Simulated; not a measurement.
**A hypothetical structure for TiGa4**

Symmetry: Im-3m, No. 229, cubic system. Conventional cell: a = 5.907 Å, b = 5.907 Å, c = 5.907 Å, α = 90.00°, β = 90.00°, γ = 90.00°. Ga has 2 Ti at 2.56 Å nearest. Nearest to Ti lie 8 Ga at 2.56 Å. Farther neighbours are not listed.

```
method               : DFT, PBEsol, plane-wave PAW, files of the set soft_1, scalar-relativistic, no spin, cell and ions relaxed at zero pressure; PAW set soft_1 (and 1 further level or step)
program              : unnamed code
settings of one run  : cutoff 420 eV, 7×7×7 k-mesh, Fermi-Dirac occupations, smearing width 0.05 eV, PAW set soft 1
cost                 : 2 runs, 11 s in all on 4 threads of Arm Neoverse V2, shared host (the runs of this entry)
notes                : Bands cross the Fermi level, so it is a metal or semimetal at this level. The runs have no spin, and magnetism wasn’t tested.
space group, relaxed : Im-3m
conventional cell    : a = 5.907, b = 5.907, c = 5.907 Å; α = 90.0°, β = 90.0°, γ = 90.0°
volume per atom      : 20.61 Å³ (guess 18.47)
```

TiGa4 relaxes to Im-3m with a = 5.907, b = 5.907 and c = 5.907 Å. The guessed volume was 10 % too small.

[Logs are printed without paths, hosts, clocks, repeated set-up lines and the standing remarks that a program may print on its own settings, such as how far it seeks lower states.]

[Hosts, paths, dates, database ids (printed as entryN), source tags and the programs' standing remarks are cut or masked in the printed files.]
